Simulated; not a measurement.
# Calculated records

Ta2NF2 MXene monolayer in a perpendicular field. The cell holds 5 atoms: 2 F, 2 Ta and 1 N. Cell: a = 3.280 Å, b = 3.280 Å, c = 22.662 Å, α = 90.0°, β = 90.0°, γ = 120.0°. Vacuum lies along c. The calculation used plane-wave DFT, PBE-D3(BJ), built-in PAW (set soft_1); PAW set soft_1 (and 1 further level or step), with cutoff 420 eV, 18×18×1 k-mesh, smearing width 0.02585 eV, 1 layers, stack Ta2NF2 MXene monolayer, PAW set soft 1 in one of its runs. The gap without field is none, the work function, upper face is 3.58 eV and the equivalent conductor thickness, atoms held is 5.31 Å. It took 4 runs, 3.2 min in all on 2 threads of Arm Neoverse V2, shared host (the runs of this entry). The induced dipole equals that of a perfect conductor 5.31 Å thick, while the outer atoms lie 4.66 Å apart. There is no gap over 0.03 eV, with or without the field. The program's warnings: xc potential rough in thin density. The first relaxation ran with spin and lost its moment, and the later runs have none; other magnetic states were not tried. Spin-orbit coupling is left out, which matters for the bands of elements this heavy. The MXene's terminations sit over the metal atoms of its far layer; the site over carbon or nitrogen, which some compounds prefer, was not run.

```xyz
5
Lattice="3.2799 0.0000 0.0000 -1.6399 2.8405 0.0000 0.0000 0.0000 22.6619" Properties=species:S:1:pos:R:3
F     0.0000    1.8936    9.0000
Ta    1.6399    0.9468   10.3362
N     0.0000    0.0000   11.3309
Ta    0.0000    1.8936   12.3256
F     1.6399    0.9468   13.6619
```

[Logs are printed without paths, hosts, clocks, repeated set-up lines and the standing remarks that a program may print on its own settings, such as how far it seeks lower states.]

[Hosts, paths, dates, database ids (printed as entryN), source tags and the programs' standing remarks are cut or masked in the printed files.]

[Maps of the electrostatic potential energy from the program leave out the sawtooth potential of an applied field or a dipole correction, so their vacuum need not be flat; planar profiles and work functions include it.]
